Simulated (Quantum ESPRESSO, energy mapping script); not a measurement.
# TiBr2 monolayer: energy mapping under PBEsol+U (1.5 eV), QE, GBRV

How strongly do the moments of TiBr2 monolayer couple under PBEsol+U (1.5 eV), QE, GBRV? The plan is to run several orders and fit a Heisenberg model.

Calculated with Quantum ESPRESSO 7.5; PBEsol with U = 1.5 eV on Ti d, ortho-atomic projectors; plane waves, U on orthogonalised atomic orbitals unless named otherwise, collinear spin, no spin–orbit coupling.

Report form: the programs' logs are mostly left out.

### Step 1. Set-up

The cell holds 3 atoms: 1 Ti and 2 Br. Its edges and angles: a = 3.629 Å, b = 3.629 Å, c = 18.246 Å, α = 90.0°, β = 90.0°, γ = 120.0°. It derives from TiBr2. one layer cut from the bulk crystal, unrelaxed, 15 A of vacuum. Vacuum lies along c.

A Hubbard U penalises fractional filling of the shell. It raises the cost of virtual hops to the neighbours, so couplings that rest on such hops usually weaken. These runs use Quantum ESPRESSO.

### Step 2. Probe run

One run in the crystal's own cell, under PBE with U = 2.25 eV on Ti d, ortho-atomic projectors, Quantum ESPRESSO with GBRV potentials, shows which elements keep a moment. Transition or f elements with 0.3 μB or more enter the spin model; moments induced on other atoms do not.

Input file pw.in:

```
&control
  calculation = 'scf'
  prefix = 'pw'
  outdir = './tmp/'
  pseudo_dir = './pseudo/'
  verbosity = 'low'
/
&system
  ibrav = 0
  nat = 3
  ntyp = 2
  ecutwfc = 45
  ecutrho = 360
  nbnd = 22
  occupations = 'smearing'
  smearing = 'fd'
  degauss = 0.00367493
  nspin = 2
  starting_magnetization(1) = 0.0833
/
&electrons
  conv_thr = 7.5e-09
  electron_maxstep = 120
  mixing_beta = 0.3
  mixing_mode = 'plain'
/
ATOMIC_SPECIES
  Ti 47.8670 Ti.upf
  Br 79.9040 Br.upf
CELL_PARAMETERS angstrom
  3.62899989 0.00000000 0.00000000
  -1.81449994 3.14280610 0.00000000
  0.00000000 0.00000000 18.24600000
ATOMIC_POSITIONS crystal
  Ti 0.00000000 0.00000000 0.50000000
  Br 0.66666667 0.33333333 0.58895100
  Br 0.33333333 0.66666667 0.41104900
K_POINTS automatic
  8 8 1 0 0 0
HUBBARD {ortho-atomic}
U Ti-3d 2.25
```

Run with:

```
$ OMP_NUM_THREADS=1 mpirun -n 4 pw.x -nk 4 -in pw.in > pw.out
```

It took 4.9 min on 4 MPI ranks of Arm Neoverse V1, shared host; peak memory 1.1 GiB.

The run stopped without converging, so none of its numbers is a property of the system.

### Step 3. Parallel start in cell A (6 atoms)

Each cell gets its own parallel run on the same mesh, so that most of the mesh error cancels in the differences.

The potential files are GBRV's for PBEsol; pw.x takes the functional from them.

Input file pw.in:

```
&control
  calculation = 'scf'
  prefix = 'pw'
  outdir = './tmp/'
  pseudo_dir = './pseudo/'
  verbosity = 'low'
/
&system
  ibrav = 0
  nat = 6
  ntyp = 2
  ecutwfc = 45
  ecutrho = 360
  nbnd = 39
  occupations = 'smearing'
  smearing = 'fd'
  degauss = 0.00367493
  nspin = 2
  starting_magnetization(1) = 0.0833
/
&electrons
  conv_thr = 1.5e-08
  electron_maxstep = 120
  mixing_beta = 0.3
  mixing_mode = 'plain'
/
ATOMIC_SPECIES
  Ti 47.8670 Ti.upf
  Br 79.9040 Br.upf
CELL_PARAMETERS angstrom
  3.62899989 0.00000000 0.00000000
  -3.62899989 6.28561219 0.00000000
  0.00000000 0.00000000 18.24600000
ATOMIC_POSITIONS crystal
  Ti 0.00000000 0.00000000 0.50000000
  Ti 0.00000000 0.50000000 0.50000000
  Br 0.66666667 0.16666667 0.58895100
  Br 0.66666667 0.66666667 0.58895100
  Br 0.33333333 0.33333333 0.41104900
  Br 0.33333333 0.83333333 0.41104900
K_POINTS automatic
  8 4 1 0 0 0
HUBBARD {ortho-atomic}
U Ti-3d 1.5
```

The job ended after 7.8 min (4 MPI ranks; peak memory 2.3 GiB; 31 min of CPU time).

Spin moment in the sphere by atom:

```csv
atom,spin moment in the sphere (μB)
Ti1,1.55
Ti2,1.55
Br3,0.00
Br4,0.00
Br5,0.00
Br6,0.00
```

The run ends ferromagnetic.

### Step 4. Run 2 (compensated +−; cell A, 6 atoms)

This order reverses 4 of the 6 neighbours at 3.63 Å and 4 of the 6 neighbours at 6.29 Å, counted for an average magnetic atom.

Edit pw.in of step 3 so:

```diff
@@ -10,6 +10,6 @@
   nat = 6
-  ntyp = 2
+  ntyp = 3
   ecutwfc = 45
   ecutrho = 360
-  nbnd = 39
+  nbnd = 38
   occupations = 'smearing'
@@ -19,2 +19,3 @@
   starting_magnetization(1) = 0.0833
+  starting_magnetization(2) = -0.0833
 /
@@ -27,3 +28,4 @@
 ATOMIC_SPECIES
-  Ti 47.8670 Ti.upf
+  Ti1 47.8670 Ti.upf
+  Ti2 47.8670 Ti.upf
   Br 79.9040 Br.upf
@@ -34,4 +36,4 @@
 ATOMIC_POSITIONS crystal
-  Ti 0.00000000 0.00000000 0.50000000
-  Ti 0.00000000 0.50000000 0.50000000
+  Ti1 0.00000000 0.00000000 0.50000000
+  Ti2 0.00000000 0.50000000 0.50000000
   Br 0.66666667 0.16666667 0.58895100
@@ -43,2 +45,3 @@
 HUBBARD {ortho-atomic}
-U Ti-3d 1.5
+U Ti1-3d 1.5
+U Ti2-3d 1.5
```

The job ended after 4.7 min (4 MPI ranks; peak memory 2.3 GiB; 19 min of CPU time).

Spin moment in the sphere by atom:

```csv
atom,spin moment in the sphere (μB)
Ti1,1.44
Ti2,-1.44
Br3,-0.01
Br4,0.01
Br5,0.01
Br6,-0.01
```

The run ends antiferromagnetic, 99.66 meV a magnetic atom below the parallel order of its cell, a difference that unlike orbital or electronic states can set, not exchange alone.

### Step 5. Parallel start in cell B (9 atoms)

A new cell needs its own zero of energy.

Input file pw.in:

```
&control
  calculation = 'scf'
  prefix = 'pw'
  outdir = './tmp/'
  pseudo_dir = './pseudo/'
  verbosity = 'low'
/
&system
  ibrav = 0
  nat = 9
  ntyp = 2
  ecutwfc = 45
  ecutrho = 360
  nbnd = 57
  occupations = 'smearing'
  smearing = 'fd'
  degauss = 0.00367493
  nspin = 2
  starting_magnetization(1) = 0.0833
/
&electrons
  conv_thr = 2.2e-08
  electron_maxstep = 120
  mixing_beta = 0.3
  mixing_mode = 'plain'
/
ATOMIC_SPECIES
  Ti 47.8670 Ti.upf
  Br 79.9040 Br.upf
CELL_PARAMETERS angstrom
  3.62899989 0.00000000 0.00000000
  -5.44349983 9.42841828 0.00000000
  0.00000000 0.00000000 18.24600000
ATOMIC_POSITIONS crystal
  Ti 0.00000000 0.00000000 0.50000000
  Ti 0.00000000 0.33333333 0.50000000
  Ti 0.00000000 0.66666667 0.50000000
  Br 0.66666667 0.11111111 0.58895100
  Br 0.66666667 0.44444444 0.58895100
  Br 0.66666667 0.77777778 0.58895100
  Br 0.33333333 0.22222222 0.41104900
  Br 0.33333333 0.55555556 0.41104900
  Br 0.33333333 0.88888889 0.41104900
K_POINTS automatic
  9 3 1 0 0 0
HUBBARD {ortho-atomic}
U Ti-3d 1.5
```

The job ended after 13 min (4 MPI ranks; peak memory 3.4 GiB).

The run ends ferromagnetic. For each magnetic atom its energy differs from the parallel run of the first cell by 0.04 meV, an error that one common reference would have brought in.

### Step 6. Uncompensated ++− start in cell B (9 atoms)

This order reverses 2.67 of the 6 neighbours at 3.63 Å and 4 of the 6 neighbours at 6.29 Å, counted for an average magnetic atom.

Edit pw.in of step 5 so:

```diff
@@ -10,6 +10,6 @@
   nat = 9
-  ntyp = 2
+  ntyp = 3
   ecutwfc = 45
   ecutrho = 360
-  nbnd = 57
+  nbnd = 55
   occupations = 'smearing'
@@ -19,2 +19,3 @@
   starting_magnetization(1) = 0.0833
+  starting_magnetization(2) = -0.0833
 /
@@ -27,3 +28,4 @@
 ATOMIC_SPECIES
-  Ti 47.8670 Ti.upf
+  Ti1 47.8670 Ti.upf
+  Ti2 47.8670 Ti.upf
   Br 79.9040 Br.upf
@@ -34,5 +36,5 @@
 ATOMIC_POSITIONS crystal
-  Ti 0.00000000 0.00000000 0.50000000
-  Ti 0.00000000 0.33333333 0.50000000
-  Ti 0.00000000 0.66666667 0.50000000
+  Ti1 0.00000000 0.00000000 0.50000000
+  Ti1 0.00000000 0.33333333 0.50000000
+  Ti2 0.00000000 0.66666667 0.50000000
   Br 0.66666667 0.11111111 0.58895100
@@ -46,2 +48,3 @@
 HUBBARD {ortho-atomic}
-U Ti-3d 1.5
+U Ti1-3d 1.5
+U Ti2-3d 1.5
```

It took 9.4 min on 4 MPI ranks; peak memory 3.5 GiB; 38 min of CPU time.

The run ends ferrimagnetic, 68.68 meV a magnetic atom below the parallel order of its cell, a difference that unlike orbital or electronic states can set, not exchange alone.

### Step 7. Run 5 (parallel; cell C, 9 atoms)

The parallel order again, as the reference for this cell.

This run holds the same structure in another cell (a 3.629 → 6.286 Å, γ 120.0 → 30.0°).

Input file pw.in:

```
&control
  calculation = 'scf'
  prefix = 'pw'
  outdir = './tmp/'
  pseudo_dir = './pseudo/'
  verbosity = 'low'
/
&system
  ibrav = 0
  nat = 9
  ntyp = 2
  ecutwfc = 45
  ecutrho = 360
  nbnd = 57
  occupations = 'smearing'
  smearing = 'fd'
  degauss = 0.00367493
  nspin = 2
  starting_magnetization(1) = 0.0833
/
&electrons
  conv_thr = 2.2e-08
  electron_maxstep = 120
  mixing_beta = 0.3
  mixing_mode = 'plain'
/
ATOMIC_SPECIES
  Ti 47.8670 Ti.upf
  Br 79.9040 Br.upf
CELL_PARAMETERS angstrom
  0.00000000 6.28561219 0.00000000
  -5.44349983 9.42841828 0.00000000
  0.00000000 0.00000000 18.24600000
ATOMIC_POSITIONS crystal
  Ti 0.00000000 0.00000000 0.50000000
  Ti 0.00000000 0.33333333 0.50000000
  Ti 0.00000000 0.66666667 0.50000000
  Br 0.66666667 0.66666667 0.58895100
  Br 0.66666667 0.00000000 0.58895100
  Br 0.66666667 0.33333333 0.58895100
  Br 0.33333333 0.00000000 0.41104900
  Br 0.33333333 0.33333333 0.41104900
  Br 0.33333333 0.66666667 0.41104900
K_POINTS automatic
  8 8 1 0 0 0
HUBBARD {ortho-atomic}
U Ti-3d 1.5
```

It took 13 min on 4 MPI ranks; peak memory 3.9 GiB.

The run ends ferromagnetic. For each magnetic atom its energy differs from the parallel run of the first cell by 0.05 meV, an error that one common reference would have brought in.

### Step 8. Order 6: uncompensated ++−, cell C of 9 atoms

This order reverses 4 of the 6 neighbours at 3.63 Å and 0 of the 6 neighbours at 6.29 Å, counted for an average magnetic atom.

Edit pw.in of step 7 so:

```diff
@@ -10,6 +10,6 @@
   nat = 9
-  ntyp = 2
+  ntyp = 3
   ecutwfc = 45
   ecutrho = 360
-  nbnd = 57
+  nbnd = 55
   occupations = 'smearing'
@@ -19,2 +19,3 @@
   starting_magnetization(1) = 0.0833
+  starting_magnetization(2) = -0.0833
 /
@@ -27,3 +28,4 @@
 ATOMIC_SPECIES
-  Ti 47.8670 Ti.upf
+  Ti1 47.8670 Ti.upf
+  Ti2 47.8670 Ti.upf
   Br 79.9040 Br.upf
@@ -34,5 +36,5 @@
 ATOMIC_POSITIONS crystal
-  Ti 0.00000000 0.00000000 0.50000000
-  Ti 0.00000000 0.33333333 0.50000000
-  Ti 0.00000000 0.66666667 0.50000000
+  Ti1 0.00000000 0.00000000 0.50000000
+  Ti1 0.00000000 0.33333333 0.50000000
+  Ti2 0.00000000 0.66666667 0.50000000
   Br 0.66666667 0.66666667 0.58895100
@@ -46,2 +48,3 @@
 HUBBARD {ortho-atomic}
-U Ti-3d 1.5
+U Ti1-3d 1.5
+U Ti2-3d 1.5
```

The job ended after 11 min (4 MPI ranks; peak memory 4.2 GiB).

The run ends ferrimagnetic, 77.88 meV a magnetic atom below the parallel order of its cell, a difference that unlike orbital or electronic states can set, not exchange alone.

### Step 9. From energies to couplings

Each energy difference is a sum of couplings weighted by the pairs that the order reverses. A few near shells are fitted to the differences by least squares. Energies are those extrapolated to zero occupation width, not the free energies F.

Energies from the parallel order of the same cell:

| order | atoms | energy (meV a magnetic atom) | moments (μB) | moments kept as typed | opposed neighbours at 3.63, 6.29 Å |
| --- | --- | --- | --- | --- | --- |
| parallel in cell A | 6 | 0.00 | 1.55 | yes | 0, 0 |
| compensated +− in cell A | 6 | -99.66 | 1.44 | yes | 4, 4 |
| parallel in cell B | 9 | 0.00 | 1.55 | yes | 0, 0 |
| uncompensated ++− in cell B | 9 | -68.68 | 1.43 to 1.49 | yes | 2.67, 4 |
| parallel in cell C | 9 | 0.00 | 1.55 | yes | 0, 0 |
| uncompensated ++− in cell C | 9 | -77.88 | 1.41 to 1.47 | yes | 4, 0 |

The Heisenberg fit (each pair counts twice, positive J is ferromagnetic):

```
 pair  distance (Å)  neighbours  J (meV)
Ti–Ti          3.63           6    -9.83
Ti–Ti          6.29           6    -2.33
```

### Step 10. Outcome

```json
{"couplings": "not to be trusted"}
```

In words: The warning signs here (open shells started apart) can come from unlike orbital states, and these open shells were not started from one set of occupation matrices, so the fitted couplings are not taken as the crystal's.

[Logs and program files are shortened in this print: banners, set-up blocks, solver, clock and traceback lines can be left out without a mark of their own.]

[Logs are printed without paths, hosts, clocks, repeated set-up lines and the standing remarks that a program may print on its own settings, such as how far it seeks lower states.]

[Hosts, paths, dates, database ids (printed as entryN), source tags and the programs' standing remarks are cut or masked in the printed files.]

[Where a cell is said to come from a database of computed structures, the database is the Materials Project.]
